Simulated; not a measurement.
# Quasiparticle gap of AsP (puckered monolayer)

Aim: the quasiparticle gap of AsP (puckered monolayer), starting from PBEsol.

Program: an electronic-structure code. Level of theory: PBEsol, then G0W0 on it, plane waves, PAW. Results are calculated unless marked as measured.

## 1. The starting structure

The cell holds 4 atoms: 2 P and 2 As. Its edges and angles: a = 4.368 Å, b = 3.507 Å, c = 28.000 Å, α = 90.0°, β = 90.0°, γ = 90.0°. Vacuum lies along c.

The structure was relaxed with PBEsol. The runs that relaxed it are not among those shown. The Coulomb interaction is cut off across the vacuum.

## 2. Bands along the symmetry lines

The cheap functional maps the bands first; the places of the edges decide which points the dearer methods must see.

This step: DFT, PBEsol, plane waves, PAW; PAW set soft_1.

input.yaml

```yaml
crystal:
  lattice:
    - [4.3684249849, 0.0, 0.0]
    - [0.0, 3.5070573248, 0.0]
    - [0.0, 0.0, 28.0]
  atoms:
    - { symbol: P, position: [0.0561186001, 0.0, 0.5382768935] }
    - { symbol: As, position: [0.4195760041, 0.5, 0.5427027093] }
    - { symbol: As, position: [0.5804239959, 0.5, 0.4572972907] }
    - { symbol: P, position: [0.9438813999, 0.0, 0.4617231065] }
  periodic: [true, true, false]
kpoints:
  mp_grid: { grid: [4, 6, 1] }
  band_path:
    path: [[0, 0, 0], [0.5, 0, 0], [0.5, 0.5, 0], [0, 0.5, 0], [0, 0, 0]]
    npoints: 10
hamiltonian:
  xc: pbesol
  pseudopotentials: { kind: paw, paw: { folder: soft_1 }, xc_functional: pbe }
scf:
  occupations: { method: fermi_dirac, width: 0.02 }
  n_extra_bands: 5
output:
  eigenvalues: true
  write_density: true
  write_potential: true
  elf: true
  volumetric_format: npy
```

Run with:

```bash
$ dft run input.yaml --threads 4 --pin off --max-ram 17510MiB --backend cpu --events-out ev --progress --plain --runs-dir out
```

Numbers of over 12 decimals in the logs are rounded to 6 here.

Output:

```text
scf.n_extra_bands = 5 over 20 filled bands (N_el = 40.0): the run solves 25 bands
Engine: dft, aarch64-unknown-linux-gnu
Pseudopotentials: kind: paw
Pseudopotential: P, paw, valence charge 5, recommended cutoff 420 eV (normal), soft_1/P.paw
Pseudopotential: As, paw, valence charge 15, recommended cutoff 420 eV (normal), soft_1/As.paw
Functional definition: PBEsol
  exchange = pbesol_x
  correlation = pbesol_c
Crystal: 4 atoms, lattice volume = 428.969 Å³
Basis set: ecut = 420 eV, 8397 PW (Γ)
Bands: 25, of which v1, the nominal top of the filled ones, is band 20 counted from 1 (19 counted from 0)
Symmetry: 4 space group operations
Space group: P2/m (ITA 10), of the structure as read, at distance tolerance 7.5e-5 Å
k-points: 12 of 24
Non-local potential: P, projectors of the file, l = 0: 2, l = 1: 2, l = 2: 1
Non-local potential: As, projectors of the file, l = 0: 2, l = 1: 2, l = 2: 3, l = 3: 1
PAW form: soft (Blöchl's): semilocal exchange-correlation on the pseudo side does not see the compensation charge
PAW frozen core: P, regenerated for the run's functional, and the local potential with it (the file was generated under x = pbe(κ = 0.804, μ = 0.219515), c = pbe(β = 0.066725))
PAW frozen core: As, regenerated for the run's functional, and the local potential with it (the file was generated under x = pbe(κ = 0.804, μ = 0.219515), c = pbe(β = 0.066725))
PAW one-centre angular grid: P, 110 points (default); XC on 64 Gauss nodes
PAW one-centre angular grid: As, 590 points (default); XC on 64 Gauss nodes
Initial density: superposition of atomic densities (neutral atoms: chi_scale 0, normalization atom)
Initial wavefunctions: pseudopotential atomic-orbital guess
Functional: x = pbesol(κ = 0.804, μ = 0.123457), c = pbesol(β = 0.046)
iter 1 solved again at ethr=2.11e-3 eV; its pass at ethr=3.10e-3 eV (dr2=8.43e-1 eV) is discarded
SCF iter   1: F=—  HF=-11105.913984 eV  |F-HF|=—  |Δ(HF+E_count)|=         —  Δρ=1.48e-2  dr2=8.42e-1  ethr=2.11e-3  ⟨swp⟩=1.2  Hψ=2777  notcnv=0
preconditioner: auto → Resta (q_TF=auto, 1.837 Å⁻¹)  ε∞=1.8  [insulator: Δε(μ)=0.890 eV  Ē_g=9.015 eV  σ=0.020 eV  W_gap=1.00  n_scr=44 (ndim 8)  ℏωp=8.0 eV  f_vac=0.755  D(μ)=0.00/eV (n_scr^D=0)  ε∞_Penn≈1.8  vacuum switching on, ρ_ref=5.9e-3 e/Å³]
SCF iter   2: F=—  HF=-11105.727053 eV  |F-HF|=—  |Δ(HF+E_count)|=   1.87e-1  Δρ=7.38e-3  dr2=1.65e-1  ethr=2.10e-3  ⟨swp⟩=3.1  Hψ=518  notcnv=0
SCF iter   3: F=—  HF=-11105.697297 eV  |F-HF|=—  |Δ(HF+E_count)|=   2.98e-2  Δρ=2.13e-3  dr2=3.53e-2  ethr=4.12e-4  ⟨swp⟩=3.3  Hψ=582  notcnv=0  defer=4
SCF iter   4: F=—  HF=-11105.689217 eV  |F-HF|=—  |Δ(HF+E_count)|=   8.08e-3  Δρ=3.79e-4  dr2=4.54e-4  ethr=8.82e-5  ⟨swp⟩=3.8  Hψ=564  notcnv=0  defer=5
SCF iter   5: F=—  HF=-11105.689655 eV  |F-HF|=—  |Δ(HF+E_count)|=   4.39e-4  Δρ=8.74e-5  dr2=6.85e-5  ethr=1.13e-6  ⟨swp⟩=3.3  Hψ=715  notcnv=0  defer=6
SCF iter   6: F=—  HF=-11105.689674 eV  |F-HF|=—  |Δ(HF+E_count)|=   1.87e-5  Δρ=3.44e-5  dr2=1.19e-5  ethr=1.71e-7  ⟨swp⟩=2.8  Hψ=586  notcnv=0  defer=6
SCF iter   7: F=—  HF=-11105.689673 eV  |F-HF|=—  |Δ(HF+E_count)|=   9.27e-7  Δρ=1.17e-5  dr2=1.24e-6  ethr=2.98e-8  ⟨swp⟩=3.1  Hψ=486  notcnv=0  defer=6
SCF iter   8: F=—  HF=-11105.689673 eV  |F-HF|=—  |Δ(HF+E_count)|=   1.90e-7  Δρ=2.90e-6  dr2=1.02e-7  ethr=3.11e-9  ⟨swp⟩=2.6  Hψ=551  notcnv=0  defer=6
SCF iter   9: F=-11105.689673 eV  HF=-11105.689673 eV  |F-HF|=1.97e-9  |Δ(HF+E_count)|=   4.23e-9  Δρ=5.96e-7  dr2=2.85e-9  ethr=2.50e-10  ⟨swp⟩=10.2  Hψ=1043  notcnv=0
SCF 1 converged in 9 iterations: F = -11105.689673 eV  dr2 = 2.85e-9
  greatest PAW one-centre occupation: 0.999 electrons in one spin orbital (limit 2), on the As atom at site 2 (counted from 0), in its partial waves of l = 2
NSCF: frozen V_eff on 41 k-points
WARN: The output density's exchange-correlation potential varies sharply where the density is thin. Do not read a vacuum level from v_tot or v_xc, or from such a field of the output density. On a cell that repeats whose density bears no net charge and no dipole along the vacuum's axis use v_es (v_loc + v_h of the components); under efield.dipole_correction with no amplitude use v_es + v_field, which holds any externa [...]
SCF converged after 9 iterations
Free energy (F): -11105.689673 eV
Harris-Foulkes:  -11105.689673 eV  (|F-HF|=1.97e-9)
Internal energy: -11105.689673 eV  (E = F + TS)
E sigma→0 (E₀):  -11105.689673 eV
Fermi energy:    -4.346584 eV
--- Per-component energies (eV) ---
  E_band       = -1021.642122
  E_kinetic    = 329.121403
  E_local      = -57041.170731  (includes V_loc(G=0)·N_el)
  E_nonlocal   = -717.524116
  E_hartree    = 28458.694730
  E_xc         = -282.445209
  E_vxc        = -267.020792  (∫ρ·V_xc dr)
  E_paw        = -5028.892285  (= ΣΔE_a)
  E_vpaw       = -242.431275  (= ΣTr[D̂ρ^β])
  E_aug_tail   = -0.000013  (compensation charges beyond the density's cutoff)
  E_ewald      = 23174.501495
  E_core_change = 2.025053  (= ΣΔE_core)
  E_smearing   = -0.000000  (= −TS)
  E_closure    = -0.000000  (closes the sum)
  Σ components = -11105.689673   (vs F -11105.689673, Δ=0.00e0)
--- Band table (eV; the first three rows and the last of 12) ---
  k-point 0: bands = [... 16 lower, -7.9925, -6.5487, -6.1394, -4.6804, -4.0128, -2.9903, -2.0335, -1.2113, ... 1 higher]
  k-point 1: bands = [... 16 lower, -8.7569, -6.8574, -6.3666, -4.9538, -3.7211, -2.5492, -1.2230 (-1.2230°), -1.0582, ... 1 higher]
  k-point 2: bands = [... 16 lower, -8.0338, -6.9527, -6.4252, -5.6637, -3.7714, -2.9299, -2.6789, -2.0514, ... 1 higher]
  k-point 11: bands = [... 16 lower, -9.3763, -8.9957, -6.3300, -6.1176, -2.3327, -1.8903, -0.0436, 0.0505, ... 1 higher]
  ° read free of the cell's end (the report's vacuum.weakly_bound_levels)
```

Elapsed: 5.7 s, on 4 threads of Arm Neoverse V1, shared host; peak memory 0.74 GiB; 21 s of CPU time.

In the SCF lines HF is the Harris–Foulkes energy and dr2 the Hartree energy of the density residual, in eV; the loop may stop once dr2 is under the threshold and the program's other checks hold. Hψ counts applications of the Hamiltonian.

This step gave:

```yaml
filled_bands: 20
gap: 0.3987 eV
valence_top_at: k = (0.350, 0.000, 0.000)
conduction_bottom_at: Γ
least_direct_gap: 0.6676 eV
cell_height: 28 Å
thickness_between_outer_atoms: 2.391 Å
ionisation_potential_top_face: 4.411 eV
electron_affinity_top_face: 4.013 eV
```

The gap is indirect, with the least direct gap 0.27 eV higher.

Electronic bands along the path, in eV, zero at the top of the highest nominally filled band:

```csv
point,band 17,band 18,band 19,band 20,band 21,band 22,band 23,band 24
Γ,-3.58,-2.14,-1.73,-0.27,0.40,1.42,2.38,3.20
halfway,-3.21,-1.80,-1.64,-0.61,1.19,1.50,2.10,2.53
X,-2.66,-2.21,-1.11,-0.68,1.32,1.77,2.55,2.74
halfway,-3.52,-2.84,-1.80,-1.58,2.34,2.83,3.25,3.45
S,-4.96,-4.58,-1.92,-1.71,2.08,2.52,4.37,4.46
halfway,-3.94,-3.71,-1.85,-1.78,1.74,1.91,2.58,3.14
Y,-2.92,-2.53,-2.51,-1.86,0.98,1.14,1.34,1.45
halfway,-4.04,-2.60,-1.85,-0.89,1.05,1.06,2.55,3.31
Γ,-3.58,-2.14,-1.73,-0.27,0.40,1.42,2.38,3.20
```

Valence density in the ca plane at fractional y = 0.000, with atoms of P within 0.2 Å of it. It is the smooth field of the valence electrons, not physical close to the nuclei.

Ten even steps from '0' (0.00 e/Å³) to '9' (0.82 e/Å³), each cell a mean:
```
00000000000000000013761488887863100000000000
00000000000000000002565675456531000000000000
00000000000000000001356642222210000000000000
00000000000000000000134321111100000000000000
00000000000000000000112110000000000000000000
00000000000000000000011100000000000000000000
00000000000000000000000000011100000000000000
00000000000000000000000001123210000000000000
00000000000000000000111111345431000000000000
00000000000000000001234333566652000000000000
00000000000000000002478767852573100000000000
00000000000000000013784699952684100000000000
```
Columns run along c (16.0 Å, from fractional 0.17 to 0.75 of the cell), rows up along a (4.4 Å). Atoms in or near the plane, at fractional coordinates: P at (0.54, 0.06), P at (0.46, 0.94).

ELF in the ca plane at fractional y = 0.000, with atoms of P within 0.2 Å of it. It is the smooth field of the valence electrons, not physical close to the nuclei.

Ten even steps from '0' (0.00) to '9' (0.96), each cell a mean:
```
00000000000000001478830178876999852000000000
00000000000000000146741267678999731000000000
00000000000000000013566654346765200000000000
00000000000000000001245532112211000000000000
00000000000000000000122210000000000000000000
00000000000000000000001100000000000000000000
00000000000000000000000000111110000000000000
00000000000000000000010001244321000000000000
00000000000000000012454322466542100000000000
00000000000000000147898755643565310000000000
00000000000000001479998788710278631000000000
00000000000000002589972389820499852000000000
```
Columns run along c (16.0 Å, from fractional 0.17 to 0.75 of the cell), rows up along a (4.4 Å). Atoms in or near the plane, at fractional coordinates: P at (0.54, 0.06), P at (0.46, 0.94).

## 3. One-shot GW

G0W0 replaces the xc potential by the self-energy, built once from these orbitals. Only a window of levels is corrected, while the sums run over the empty bands that the input names. This step takes PAW set soft_1 files.

This step: G0W0 on PBEsol, plane waves, PAW; PAW set soft_1.

input.yaml, the sections that differ from step 2:

```yaml
kpoints:
  mp_grid: { grid: [4, 4, 1] }
scf:
  occupations: { method: fixed }
  convergence: { dr2_threshold: 1.0e-10 }
gw:
  n_empty_bands: 831
  ecut_chi: 90.0
  qp_bands: [v2, c2]
  qp_kpoints: band_edges
  screening: { model: contour_deformation }
# crystal, hamiltonian: as in step 2
# output: removed
```

Output:

```text
[...]
Crystal: 4 atoms, lattice volume = 428.969 Å³
Basis set: ecut = 420 eV, 8397 PW (Γ)
Bands: 24, of which v1, the nominal top of the filled ones, is band 20 counted from 1 (19 counted from 0)
Symmetry: 4 space group operations
[...]
k-points: 9 of 16
[...]
SCF iter  10: F=-11105.681198 eV  HF=-11105.681198 eV  |F-HF|=1.67e-10  |Δ(HF+E_count)|=  8.08e-10  Δρ=9.59e-8  dr2=8.25e-11  ethr=1.00e-12  ⟨swp⟩=10.3  Hψ=1303  notcnv=0
SCF 1 converged in 10 iterations: F = -11105.681198 eV  dr2 = 8.25e-11
[...]
NSCF: frozen V_eff on 9 k-points
G₀W₀ screening: q 1/9
[... further progress lines ...]
SCF converged after 10 iterations
Free energy (F): -11105.681198 eV
[...]
Internal energy: -11105.681198 eV  (E = F + TS)
E sigma→0 (E₀):  -11105.681198 eV
Fermi energy:    -4.678122 eV
[...]
--- Band table (eV; the first three rows and the last of 9) ---
  k-point 0: bands = [... 16 lower, -7.9827, -6.5469, -6.1308, -4.6781, -4.0094, -2.9820, -2.0254, -1.2033]
  k-point 1: bands = [... 16 lower, -8.4491, -7.0048, -6.2629, -5.2949, -3.3619, -3.3400, -1.8576, -1.1002]
  k-point 2: bands = [... 16 lower, -7.3267, -6.9377, -6.9193, -6.2695, -3.4250, -3.2680, -3.0667, -2.9520]
  k-point 8: bands = [... 16 lower, -9.3707, -8.9880, -6.3294, -6.1146, -2.3267, -1.8848, -0.0353, 0.0543]
--- G₀W₀: contour deformation, 7 samples at zero and on the imaginary axis and 1 off it, 16 q-points, 831 empty bands' worth ---
  eigenvalues of the whole cell's RPA ε∞ on this k-mesh (on a slab, of 1 + 4πα/V) = 1.1648, 3.5207, 7.0229; static W/v taken at q = 0 is 0.431295
  gw.qp_kpoints: band_edges: 6 of 9 stored k-points solved, in 1 pass; an edge of the gap read off the rows below is read off those points alone
    valence top: of the k-points left out ik 4 came nearest to being solved in a further pass, in band 20 (counted from 1, as in the quasiparticle table): it holds the edge there only if its correction is more favourable than any solved in that band by at least 0.841 eV; those differ by 0.134 eV
    conduction bottom: of the k-points left out ik 4 came nearest to being solved in a further pass, in band 21 (counted from 1, as in the quasiparticle table): it holds the edge there only if its correction is more favourable than any solved in that band by at least 1.178 eV; those differ by 0.103 eV
    ik  band        ε_KS         Σx   Σc(E_QP)       V_xc       Z   E_QP_lin       E_QP  E_QP is
     0    19     -6.1308   -16.6301     1.5000   -14.7700  0.6545    -6.5181    -6.4909  root
     0    20     -4.6781   -15.7263     1.0723   -14.2872  0.6595    -5.0745    -5.0449  root
     0    21     -4.0094    -7.5721    -3.2587   -11.0752  0.6774    -3.7549    -3.7650  root
     0    22     -2.9820    -7.5505    -4.1705   -12.0611  0.6693    -2.6179    -2.6419  root
     1    19     -6.2629   -15.2176     1.6620   -13.1516  0.6452    -6.7042    -6.6669  root
     1    20     -5.2949   -15.5796     1.2470   -13.9666  0.6537    -5.6888    -5.6609  root
     1    21     -3.3619    -7.5620    -3.5096   -11.3405  0.6734    -3.0804    -3.0930  root
     1    22     -3.3400    -8.9900    -3.6617   -12.9879  0.6688    -2.9811    -3.0038  root
     2    19     -6.9193   -15.9283     1.7256   -13.8271  0.6427    -7.3242    -7.2948  root
     2    20     -6.2695   -15.0481     1.5644   -13.0996  0.6396    -6.6858    -6.6536  root
     2    21     -3.4250    -8.4050    -3.7759   -12.5279  0.6709    -3.0533    -3.0782  root
     2    22     -3.2680    -8.6982    -3.7047   -12.7177  0.6714    -2.9340    -2.9532  root
     3    19     -6.0524   -15.2369     1.4661   -13.4072  0.6445    -6.4431    -6.4160  root
     3    20     -5.0165   -15.2635     0.8035   -14.1375  0.6603    -5.3589    -5.3390  root
     3    21     -3.2181    -8.0689    -3.5390   -11.9003  0.6714    -2.9101    -2.9258  root
     3    22     -2.9009    -9.1931    -3.9062   -13.4541  0.6637    -2.5191    -2.5462  root
     5    19     -6.2582   -15.3166     1.5908   -13.3253  0.6467    -6.6953    -6.6588  root
     5    20     -6.1920   -15.2502     1.8033   -13.0389  0.6391    -6.6388    -6.6000  root
     5    21     -2.6690    -8.5067    -3.9027   -12.7330  0.6643    -2.3245    -2.3454  root
     5    22     -2.4950    -8.5630    -3.9036   -12.8003  0.6638    -2.1386    -2.1614  root
     6    19     -5.5193   -15.4150     0.6986   -14.4531  0.6596    -5.7940    -5.7826  root
     6    20     -5.0846   -14.4212     0.4054   -13.7421  0.6658    -5.3715    -5.3582  root
     6    21     -3.0882   -10.2595    -3.4836   -14.0636  0.6621    -2.7479    -2.7677  root
     6    22     -2.6317   -10.2697    -3.6522   -14.2578  0.6591    -2.2748    -2.2959  root
```

The job ended after 9.6 min (4 threads; peak memory 6.3 GiB).

This step gave:

```yaml
bands_summed: 851
plane_waves_in_the_screening_matrix: 865
q_points_in_the_mesh: 16
g0w0_gap_on_the_mesh: 1.280 eV
k_of_the_valence_top: 0, 0, 0
k_of_the_conduction_bottom: 0, 0, 0
starting_gap_on_the_mesh: 0.6688 eV
z_at_the_valence_top: 0.6595
z_at_the_conduction_bottom: 0.6774
least_direct_g0w0_gap_on_the_computed_points: 1.280 eV
```

The gap on the mesh goes from 0.67 eV to 1.28 eV, a correction of +0.61 eV. Between the two edge states, bare exchange in place of the xc potential would open the gap by 4.94 eV, and correlation takes back 4.33 eV. The start differs from the 0.40 eV found before because this mesh misses an edge.

(Continued in part 2 of 2.)

[Paths, hosts, dates, memory and timing lines, banners, echoed tables and standing remarks are left out of the program output.]

[Logs are printed without paths, hosts, clocks, repeated set-up lines and the standing remarks that a program may print on its own settings, such as how far it seeks lower states.]

[Runs of the session that timed out or met a known fault of the program may be left out.]

[Cells called generated may have been cut or substituted from an entry of the Crystallography Open Database or the Materials Project.]

[Hosts, paths, dates, database ids (printed as entryN), source tags and the programs' standing remarks are cut or masked in the printed files.]
